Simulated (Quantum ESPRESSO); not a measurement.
Records of electronic-structure calculations.

```xyz
16
Lattice="0.000 5.711 5.711 5.711 0.000 5.711 5.711 5.711 0.000" Properties=species:S:1:pos:R:3 pbc="T T T" subject="Effective band structure of Al7InAs8 (In on 12 % of the Al sites, one arrangement)" method="DFT, LDA, plane waves, ultrasoft GBRV pseudopotentials, scalar-relativistic" program="Quantum ESPRESSO 7.5" settings_of_one_run="cutoff 544.2 eV, 4×4×4 k-mesh, fd occupations, smearing width 0.02 eV, gbrv-lda-1.5, 56 bands, photon energies (21.2, 150, 1486.7, 5414.7) eV, gaussian fwhm 0.45 eV, lorentzian fwhm at zero 0.1 eV, sample temperature 300 K, light unpolarised, analyser angle 90 deg from the beam (unpolarised) or the polarisation (linear), emission gaussian fwhm 0.3 eV, DOS method Gaussian" cost="4 runs, 2.8 min in all on 8 MPI ranks of Arm Neoverse V2, shared host (the runs of this entry)" notes="The structure was built from a prototype and need not be the compound’s stable phase. Spin–orbit coupling is left out, which matters for the heavy atoms here. Semilocal Kohn–Sham gaps are too small." least_gap_of_the_main_run_on_its_meshes_and_path="1.33 eV" valence_top_among_the_solved_points="0.00 eV, weight 0.90 at (0.00, 0.00, 0.00) of the small cell's zone" conduction_bottom_among_the_solved_points="1.33 eV, weight 0.31 at (0.50, 0.00, 0.50) of the small cell's zone" weight_of_the_stored_levels_near_the_edges_6_ev_each_way_at_most_held_by_levels_of_under_half_a_state="18 %, in 7.4 levels a point"
Al    0.000    0.000    0.002
Al    2.855    2.855    0.000
Al    2.853    0.000    2.855
Al    5.711    2.858    2.855
Al    0.000    2.853    2.855
Al    2.858    5.711    2.855
In    2.855    2.855    5.711
Al    5.711    5.711    5.708
As    1.427    1.427    1.428
As    4.283    4.283    1.428
As    4.342    1.368    4.224
As    7.138    4.283    4.283
As    1.368    4.342    4.224
As    4.283    7.138    4.283
As    4.342    4.342    7.197
As    7.079    7.079    7.197
```

[Logs are printed without paths, hosts, clocks, repeated set-up lines and the standing remarks that a program may print on its own settings, such as how far it seeks lower states.]

[Hosts, paths, dates, database ids (printed as entryN), source tags and the programs' standing remarks are cut or masked in the printed files.]

[Maps of the electrostatic potential energy from the unnamed code leave out the sawtooth potential of an applied field or a dipole correction, so their vacuum need not be flat; work functions include it.]
